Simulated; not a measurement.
# Ga2Se2 bilayer (AB) in a perpendicular field, part 2 of 2

Wanted: the out-of-plane response of the Ga2Se2 bilayer (AB). A positive field points along +c.

Plane-wave DFT, PBE-D3(BJ), built-in PAW.

So far. Step 4 (Single point, field 0.1 V/Å): The dipole is 0.0942 e·Å, 0.0925 e·Å from its value without field, and the gap 1.494 eV. Step 5 (Atoms held, field -0.1 V/Å): The dipole is -0.0908 e·Å, -0.0925 e·Å from its value without field, and the gap 1.490 eV.

## 6. Atoms held, field 0.2 V/Å

Contents of input.yaml:

```yaml
crystal:
  lattice:
    - [3.7709547562, 0.0, 0.0]
    - [-1.8854773781, 3.2657426154, 0.0]
    - [0.0, 0.0, 30.7581273445]
  atoms:
    - { symbol: Se, position: [0.3333333333, 0.6666666667, 0.29260559] }
    - { symbol: Ga, position: [0.0, 0.0, 0.3309925961] }
    - { symbol: Ga, position: [0.0, 0.0, 0.4104808846] }
    - { symbol: Se, position: [0.3333333333, 0.6666666667, 0.4487504587] }
    - { symbol: Se, position: [0.6666666667, 0.3333333333, 0.5512155871] }
    - { symbol: Ga, position: [0.3333333333, 0.6666666667, 0.5895236215] }
    - { symbol: Ga, position: [0.3333333333, 0.6666666667, 0.6690083196] }
    - { symbol: Se, position: [0.6666666667, 0.3333333333, 0.70739441] }
kpoints:
  mp_grid: { grid: [12, 12, 1] }
  band_path:
    path: [[0, 0, 0], [0.5, 0, 0], [0.33333333, 0.33333333, 0], [0, 0, 0]]
    npoints: 16
hamiltonian:
  xc: pbe
  dispersion: d3bj
scf:
  occupations: { method: fermi_dirac, width: 0.02585 }
  convergence: { dr2_threshold: 1.0e-10 }
efield:
  axis: 3
  dipole_correction: true
  ramp_position: 0.9642
  ramp_width: 0.0715
  amplitude: 0.2
output:
  write_potential: true
  write_density: true
  volumetric_format: npy
```

Run with:

```
dft run input.yaml --threads 4 --pin off --max-ram 8192MiB --backend cpu --events-out ev --progress --plain --runs-dir out
```

The job ended after 64 s (4 threads of Intel Xeon at 2.50GHz (Skylake/Cascade Lake), shared host; peak memory 1.3 GiB).

The dipole is 0.187 e·Å, 0.185 e·Å from its value without field, and the gap 1.465 eV.

## 7. Atoms held, field 0.3 V/Å

Edit input.yaml of step 6 so:

```diff
@@ -28,5 +28,5 @@
   dipole_correction: true
-  ramp_position: 0.9642
-  ramp_width: 0.0715
-  amplitude: 0.2
+  ramp_position: 0.9619
+  ramp_width: 0.0762
+  amplitude: 0.3
 output:
```

It took 61 s on 4 threads; peak memory 1.3 GiB.

The dipole is 0.279 e·Å, 0.278 e·Å from its value without field, and the gap 1.420 eV.

## 8. Response, atoms held

This step: plane-wave DFT, PBE-D3(BJ), built-in PAW; response to a field along the normal, atoms held.

The dipoles give the slope, and the difference of two potentials shows where the field is screened.

Numbers from this step:

```
equivalent conductor thickness p/(ε₀AE) : 13.59 Å
distance between the outer atoms        : 12.76 Å
```

Table of dipole of the cell by applied field:

```
applied field (V/Å)  dipole of the cell (e·Å)
             -0.100                   -0.0908
              0.000                   0.00169
              0.100                    0.0942
              0.200                     0.187
              0.300                     0.279
```

Local field over the applied field, running mean. From the potentials at -0.1 and 0.1 V/Å; running mean over 2.8 Å. Table of local field over applied field by z:

```
z (Å)  local field over applied field
    5                           0.994
    6                           0.955
    7                           0.774
    8                           0.457
    9                           0.169
   10                          0.0727
   11                          0.0933
   12                          0.0855
   13                          0.0751
   14                           0.165
   15                           0.284
   16                           0.266
   17                           0.132
   18                          0.0682
   19                          0.0951
   20                          0.0832
   21                          0.0815
   22                           0.224
   23                           0.537
   24                           0.836
   25                           0.971
   26                           0.996
```

The induced electron density oscillates, so the rows of the table below give means over windows of 1 Å about each position, cut where the curve ends. Its maxima inside the range that stand out by 2 % of the span (Å: e/Å³ per V/Å): 8.0: 0.00353, 11.0: 6.6e-4, 12.5: 0.00125, 16.1: 0.00237, 18.9: 6.2e-4, 20.5: 0.00136. Its minima: 10.3: -0.00135, 11.8: -6.3e-4, 14.7: -0.00237, 18.2: -0.00126, 19.8: -6.7e-4, 22.8: -0.00353.

Electrons, planar mean, per unit field. Table of induced electron density by z; means over each step:

```
z (Å)  induced electron density (e/Å³ per V/Å)
    5                                   2.7e-5
    6                                   2.1e-4
    7                                  0.00132
    8                                  0.00299
    9                                   9.4e-4
   10                                  -6.9e-4
   11                                   2.5e-4
   12                                  -4.9e-5
   13                                   4.2e-4
   14                                 -0.00114
   15                                 -0.00138
   16                                  0.00184
   17                                   7.6e-4
   18                                  -6.9e-4
   19                                   2.4e-4
   20                                   8.6e-6
   21                                   3.3e-4
   22                                 -0.00140
   23                                 -0.00295
   24                                  -8.8e-4
   25                                  -1.3e-4
   26                                  -1.6e-5
```

The smaller of the gaps on the path and on the k-mesh, counted as 0 under 0.03 eV. Table of gap by applied field:

```
applied field (V/Å)  gap (eV)
             -0.100      1.49
              0.000      1.50
              0.100      1.49
              0.200      1.47
              0.300      1.42
```

By hand: between -0.1 and 0.1 V/Å the dipole changes by 0.1849 e·Å, a slope of 0.9247 e·Å²/V. A perfect conductor of thickness t has p = ε₀AEt, so t = 180.95 × 0.9247 / 12.315 = 13.59 Å (e/ε₀ = 180.95 V·Å, A in Å²).

The induced dipole is that of a conductor 13.59 Å thick.

## 9. Results

```json
{"gap without field": "1.50 eV", "ionisation energy, upper face": "5.44 eV", "electron affinity, upper face": "3.93 eV", "step between the vacuum levels": "-0.0248 eV", "equivalent conductor thickness, atoms held": "13.6 Å"}
```

In words: The induced dipole equals that of a perfect conductor 13.59 Å thick, while the outer atoms lie 12.76 Å apart; an out-of-plane ε follows only once a thickness t is chosen, by 1 − 1/ε = 13.59 Å / t. The two faces differ: the vacuum level above lies 0.02 eV lower than the one below. The gap goes from 1.50 eV to 1.42 eV at 0.3 V/Å. Semilocal functionals give gaps that are too small, and excitons are not included. Spin-orbit coupling is left out.

[Logs are printed without paths, hosts, clocks, repeated set-up lines and the standing remarks that a program may print on its own settings, such as how far it seeks lower states.]

[Hosts, paths, dates, database ids (printed as entryN), source tags and the programs' standing remarks are cut or masked in the printed files.]

[Maps of the electrostatic potential energy from the program leave out the sawtooth potential of an applied field or a dipole correction, so their vacuum need not be flat; planar profiles and work functions include it.]
